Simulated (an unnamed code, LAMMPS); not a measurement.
# Amorphous Hg22Cd11S33 (66 atoms): cheaper and dearer calculations compared, part 3 of 3

Aim: see how far forces, energy and pressure of amorphous Hg22Cd11S33 (66 atoms) move when the settings change, and what each change costs. A setting counts as converged where the r.m.s. difference of forces stays under 1 % of the r.m.s. force.

unnamed code; Kohn-Sham DFT, PBE, PAW (set soft_2), plane waves.

The cell: 22 Hg, 11 Cd and 33 S. The quench rate of 5 K/ps is orders of magnitude faster than experiment. The starting topology of bonds comes from the classical model. Only the Γ point is sampled, in a cell whose shortest periodic width is 12 Å. Spin–orbit coupling is left out.

So far. Step 9 (Cutoff 300 eV): Forces differ from the reference by 7.7 meV/Å r.m.s., 1.5 % of their size, over a tolerance of 1 %; the energy by +68 meV/atom and the pressure by +0.047 GPa. The setting is coarser than the default on purpose. Step 10 (A repeat): Forces differ from the reference by 0.002 meV/Å r.m.s., 3.0e-4 % of their size.

### 11. What each setting buys

Each row is set against the plane-wave reference (Kohn-Sham DFT, PBE, PAW (set soft_2), plane waves; r.m.s. force component 0.515 eV/Å). Energies are set beside the reference only for runs with its functional, potentials and electron count. The program adds a Pulay correction for the finite basis to its stress, so pressure follows the cutoff otherwise than in a code without one. Times are for 4 threads of Arm Neoverse N1, shared host. The reference's time includes grids, which some other runs skip.

```
                        run  Δ force, r.m.s. (meV/Å)  share of r.m.s. force (%)  Δ energy (meV/atom)  Δ pressure (GPa)  cycles     time  host memory (GiB)
                  reference                        -                          -                    -                 -      13  3.3 min                2.6
            functional BLYP                     85.4                       16.6                    -              3.42      13    3 min                2.6
own harder PAW set (690 eV)                     1.66                      0.322                    -            0.0248      16  6.9 min                5.3
      support functions low                    0.553                      0.107                -1.49            0.0093      15  7.3 min                3.0
            functional RPBE                     29.3                       5.68                    -              2.01      13     77 s                2.6
              dispersion D4                     10.4                       2.03                    -             -1.88      13     74 s                2.6
              cutoff 300 eV                     7.67                       1.49                 68.1            0.0469      13     46 s                1.7
    repeat of the reference                    0.002                     3.0e-4                    0                 0      13     73 s                2.6
```

### 12. What the reference run shows

The comparisons rest on this run, so its electronic structure is set out here.

Neighbours are counted within 3.15 Å (S-Hg), 3.12 Å (S-Cd).

Length of the force by element and coordination:

```
element  coordination  atoms  mean length of the force (eV/Å)  spread   least   most
     Cd           all     11                            0.836   0.517   0.159   1.94
     Cd             3      3                             1.47   0.516   0.752   1.94
     Cd             4      8                            0.598   0.245   0.159  0.952
     Hg           all     22                            0.729   0.446  0.0594   1.81
     Hg             3     10                            0.877   0.571  0.0594   1.81
     Hg             4     12                            0.606   0.245   0.348   1.16
      S           all     33                            0.819   0.337   0.219   1.52
      S             2      2                             1.22  0.0926    1.12   1.31
      S             3     13                            0.689   0.275   0.219   1.25
      S             4     15                            0.918   0.340   0.366   1.52
      S             5      2                            0.737   0.259   0.478  0.997
      S             6      1                            0.387       0   0.387  0.387
```

Intrinsic-atomic-orbital charges by element and coordination:

```
element  coordination  atoms  mean charge (e)  spread   least    most
     Cd           all     11             1.19  0.0505    1.08    1.24
     Cd             3      3             1.12  0.0293    1.08    1.15
     Cd             4      8             1.22  0.0187    1.18    1.24
     Hg           all     22            0.898  0.0955   0.704    1.07
     Hg             3     10            0.858  0.0824   0.704   0.985
     Hg             4     12            0.932  0.0928   0.742    1.07
      S           all     33           -0.996   0.102   -1.14  -0.727
      S             2      2           -0.757  0.0302  -0.787  -0.727
      S             3     13           -0.961  0.0909   -1.13  -0.828
      S             4     15            -1.05  0.0605   -1.14  -0.934
      S             5      2            -1.05  0.0445   -1.09   -1.01
      S             6      1            -1.05       0   -1.05   -1.05
```

States in the cell by windows of 1 eV, zero at the Fermi level; the larger projections on atomic orbitals stand beside the total:

```
from (eV)  to (eV)  total   Hg d   S p  Cd d  Hg s
      -10       -9    0.0    0.0   0.0   0.0   0.0
       -9       -8   68.2    2.4   2.5  62.5   0.3
       -8       -7   85.5   37.8   5.8  39.5   1.1
       -7       -6  172.6  157.3   8.1   3.0   1.5
       -6       -5   15.2    5.7   4.3   0.3   3.7
       -5       -4   34.0    4.2  16.4   0.5   8.9
       -4       -3   26.5    1.9  17.9   0.4   2.4
       -3       -2   48.2    2.9  40.2   0.8   1.2
       -2       -1   51.3    3.1  43.4   0.9   1.1
       -1        0   26.9    0.9  21.8   0.2   1.7
        0        1   17.9    0.4  10.0   0.1   4.8
        1        2   20.9    0.2   8.8   0.0   7.8
        2        3   16.3    0.1   4.8   0.0   3.2
        3        4   27.1    0.1   4.3   0.0   1.3
        4        5   31.3    0.1   2.2   0.0   0.7
```

The curve was stored every 0.100 eV, coarse against its broadening of 0.08 eV, so these counts are rough.

Between -26 and -10 eV lie 66 more states.

The stored curve holds about 594 of the 858 electrons; the rest, give or take the few that broadening carries across the Fermi level, lie in deeper levels below its range.

The levels nearest the highest filled one (over half full), pooled over k-points and spins:

```
level less the highest filled one (eV)  occupation
                                -0.314        2.00
                                -0.160        1.97
                                -0.144        1.96
                               -0.0676        1.84
                               -0.0416        1.74
                                     0        1.49
                                0.0881       0.666
                                 0.145       0.274
                                  0.23       0.057
                                 0.357       0.005
                                 0.483           0
                                 0.574           0
```

Valence density in the bc plane at fractional x = 0.713, with atoms of Hg and Cd and S within 0.2 Å of it. It is the smooth field of the valence electrons, not physical close to the nuclei.

Ten steps, logarithmic in the rise over the least value, from '0' (0 e/Å³) to '9' (20 e/Å³), each cell a mean:
```
0000000000000000123332100000111211
1000000000000000001110000000123332
1100000000000000000000000000123333
1111110000000000000000000000123333
1122211000000123210000000001112221
0122221111111467641000000122211100
0011111122112589862100001245421000
0000001122212478741000000244421000
0000000111111123210000000122211000
0000000000000000000000000011221000
0000000000000000000000000001111100
1000111100000000112110000000111122
4212233210000001356531000000012566
7323333321000002589863100000014799
6323333321000002588863100000013788
2112333210000001345531000000112344
0000111100000000111110000001233221
0000011100000000000000000112333321
0000122210000000000000000113323321
0000123321000000000000000012333321
0000122221000000011111000001122111
0000011110000000123442100000000000
0000000000000000146764200000000000
0000000000000000136764200000011100
```
Columns run along b (12.1 Å), rows up along c (12.1 Å). Atoms in or near the plane, at fractional coordinates: Hg at (0.54, 0.41), Cd at (0.45, 0.72), Cd at (0.96, 0.42), S at (0.87, 0.23), S at (0.16, 0.40).

Electrostatic potential energy in the bc plane at fractional x = 0.713, with atoms of Hg and Cd and S within 0.2 Å of it. With pseudopotentials it is smooth inside the atoms' cores, unlike the true potential.

Ten even steps from '0' (-28 eV) to '9' (12 eV), each cell a mean:
```
9999999999999999986457899999998889
9999999999999999999899999999986457
8999999999999999999999999999961005
9999999999999999999999999999973126
9987789999999876789999999999988789
9987789999998532358999999876789999
9999999988887310137999998744468999
9999999987887522247999998754578999
9999999999999866689999999877789999
9999999999999999999999999998889999
9999999999999999999999999999889999
8999999999999999987889999999998877
4788645799999998521258999999986433
2586000279999997100016899999984200
3685000179999997100016899999985211
6898533689999998632368999999987645
9999999999999999988899999998755788
9999999999999999999999999986100279
9999988899999999999999999985010169
9999876689999999999999999997412489
9999987789999999998889999999888899
9999999999999999875347899999999999
9999999999999999840003799999999999
9999999999999999840004799999999999
```
Columns run along b (12.1 Å; values clipped at the 3rd and 97th percentile), rows up along c (12.1 Å). Atoms in or near the plane, at fractional coordinates: Hg at (0.54, 0.41), Cd at (0.45, 0.72), Cd at (0.96, 0.42), S at (0.87, 0.23), S at (0.16, 0.40).

Mean intrinsic-atomic-orbital charges: Cd +1.19, Hg +0.90, S -1.00 e. Within 0.4 eV of the Fermi level the largest share is S p (80 % of the projected weight).

### 13. Distances and neighbours

These statistics describe the geometry on which the runs were made.

Density 6.28 g/cm³, 26.89 Å³ an atom.

g(r), total and by pair (bins of 0.2 Å):

```
r (Å)  total   S-S  S-Hg  S-Cd  Hg-Hg  Hg-Cd  Cd-Cd
 2.30   0.12  0.00  0.17  0.34   0.00   0.00   0.00
 2.50   2.97  0.00  4.52  8.48   0.00   0.44   0.00
 2.70   2.12  0.00  4.60  3.28   0.00   0.42   0.00
 2.90   0.70  0.92  1.41  0.00   0.00   0.00   0.00
 3.10   0.40  1.22  0.20  0.00   0.29   0.00   0.00
 3.30   0.23  0.23  0.09  0.00   1.32   0.00   0.00
 3.50   0.42  0.42  0.08  0.33   1.67   0.46   0.00
 3.70   0.66  0.56  0.42  0.00   2.54   0.85   0.00
 3.90   1.09  1.53  0.64  0.63   1.38   2.12   0.00
 4.10   1.88  2.69  0.68  1.14   1.92   3.80   5.55
 4.30   1.92  2.47  1.25  1.47   2.54   2.06   4.42
 4.50   1.08  1.48  0.91  0.87   1.01   1.01   1.18
 4.70   1.07  1.35  1.05  1.15   0.66   0.92   0.54
 4.90   1.01  0.98  1.23  1.05   0.61   0.86   0.47
 5.10   0.76  0.35  1.05  1.04   0.57   0.79   0.00
 5.30   0.78  0.60  0.83  0.97   0.71   0.83   0.84
 5.50   0.66  0.39  0.93  0.97   0.58   0.30   0.00
 5.70   0.89  0.76  1.05  1.07   0.72   0.54   1.07
 5.90   0.94  0.60  1.56  0.62   0.83   0.59   0.33
```

Bonds by pair of elements; cutoffs follow the first minimum of g(r), held within bounds set by covalent radii, and pairs that aren't listed don't count as bonded:

```
pair A-B  cutoff (Å)  bonds  mean length (Å)  spread (Å)  shortest (Å)  B about A  A about B
    S-Hg        3.15     78             2.66       0.141          2.39       2.36       3.54
    S-Cd        3.12     41             2.57       0.073          2.37       1.24       3.73
```

How many atoms have how many bonded neighbours:

```
element  mean  2   3   4  5  6
     Cd  3.73  0   3   8  0  0
     Hg  3.54  0  10  12  0  0
      S  3.61  2  13  15  2  1
```

Rings of the network by King's shortest-path rule, up to 12 atoms, one path for each pair of neighbours; H, halogens, alkali and alkaline-earth atoms are left out, and the last column divides by all other atoms, bonded or not:

```
ring size (atoms)  rings  per network atom
                4      7             0.106
                6     44             0.667
                8     58             0.879
               10      1             0.015
```

For some of the pairs, g(r) has its first main peak near 2.6 Å (S-Hg), 2.6 Å (S-Cd), 4.1 Å (Hg-Cd) and 4.2 Å (Cd-Cd). By these cutoffs 73 % of Cd atoms have 4, 55 % of Hg atoms have 4 and 45 % of S atoms have 4 bonded neighbours. Rings of 8 atoms are the most common (53 % of those counted); sizes run from 4 to 10.

The surroundings of S51, which has 2 bonded neighbours where the commonest count for S is 4, nearest first, numbered as they follow in the input and with coordinates relative to it.

```
atom      x      y      z  distance (Å)  bonds  intrinsic-atomic-orbital charge (e)     Fx     Fy  Fz (eV/Å)
 S51   0.00   0.00   0.00          0.00      2                                -0.73  -0.81  -0.09       0.77
Hg17   1.60  -1.38  -1.24          2.45      4                                 1.07   0.19  -0.07       0.29
Cd31   1.13   1.51   1.69          2.53      3                                 1.08   0.25   0.47      -1.87
 S54  -1.45  -2.18   1.18          2.88      3                                -0.83   0.44  -0.02       0.62
 S58  -1.94   1.87  -1.05          2.89      3                                -0.94  -0.01   0.20      -0.19
 S52   2.63  -2.66   1.10          3.89      4                                -1.02  -0.31  -0.40       0.24
 Hg4   0.51  -2.86   2.66          3.94      4                                 0.87   0.24   0.07      -0.58
 S57   2.52   0.01  -3.12          4.01      4                                -1.03   0.44  -0.40      -1.18
```

The column of bonds counts only the pairs S-Hg within 3.15 Å, S-Cd within 3.12 Å; other neighbours, such as metal atoms beside each other in a compound, aren't counted, and periodic images can show an atom twice.

### 14. Summary of results

```
free energy per atom        : -6431.2307 eV/atom
pressure                    : 0.6973 GPa
r.m.s. force component      : 0.5153 eV/Å
wall time of the 8 DFT runs : 25 min
```

What this shows: No finished run tests a higher cutoff or a denser k-mesh on its own, so convergence there is open, and in a cell without a clear gap sampling can be the largest error. Of the numerical variants, support functions low (0.11 %) stays within 1 % of the reference; cutoff 300 eV (1.5 %) lies over 1 %. Among the changes of functional, dispersion, potentials or spin set against this reference, functional BLYP moves the forces most, by 85 meV/Å r.m.s. (17 %). At 66 atoms the run with support functions low takes roughly 2.2 times the time of plane waves (whose run also made extra analyses, so the like-for-like ratio is larger), in 15 SCF cycles against 13. Differences between support functions and plane waves include what basis error the plane-wave run still has.

Counting bands leaves a spacing of only 0.088 eV (at Γ alone), which the smearing bridges: 6 levels are partly filled by over 2 %, so a gap, if any, is small at this level. By these cutoffs 73 % of Cd atoms have 4, 55 % of Hg atoms have 4 and 45 % of S atoms have 4 bonded neighbours.

**Limits.** The force components of 0.52 eV/Å r.m.s. come partly from thermal motion and partly from the difference between the classical potential and DFT. The pressure of a single frame lacks the kinetic term.

[Logs are printed without paths, hosts, clocks, repeated set-up lines and the standing remarks that a program may print on its own settings, such as how far it seeks lower states.]

[Hosts, paths, dates, database ids (printed as entryN), source tags and the programs' standing remarks are cut or masked in the printed files.]
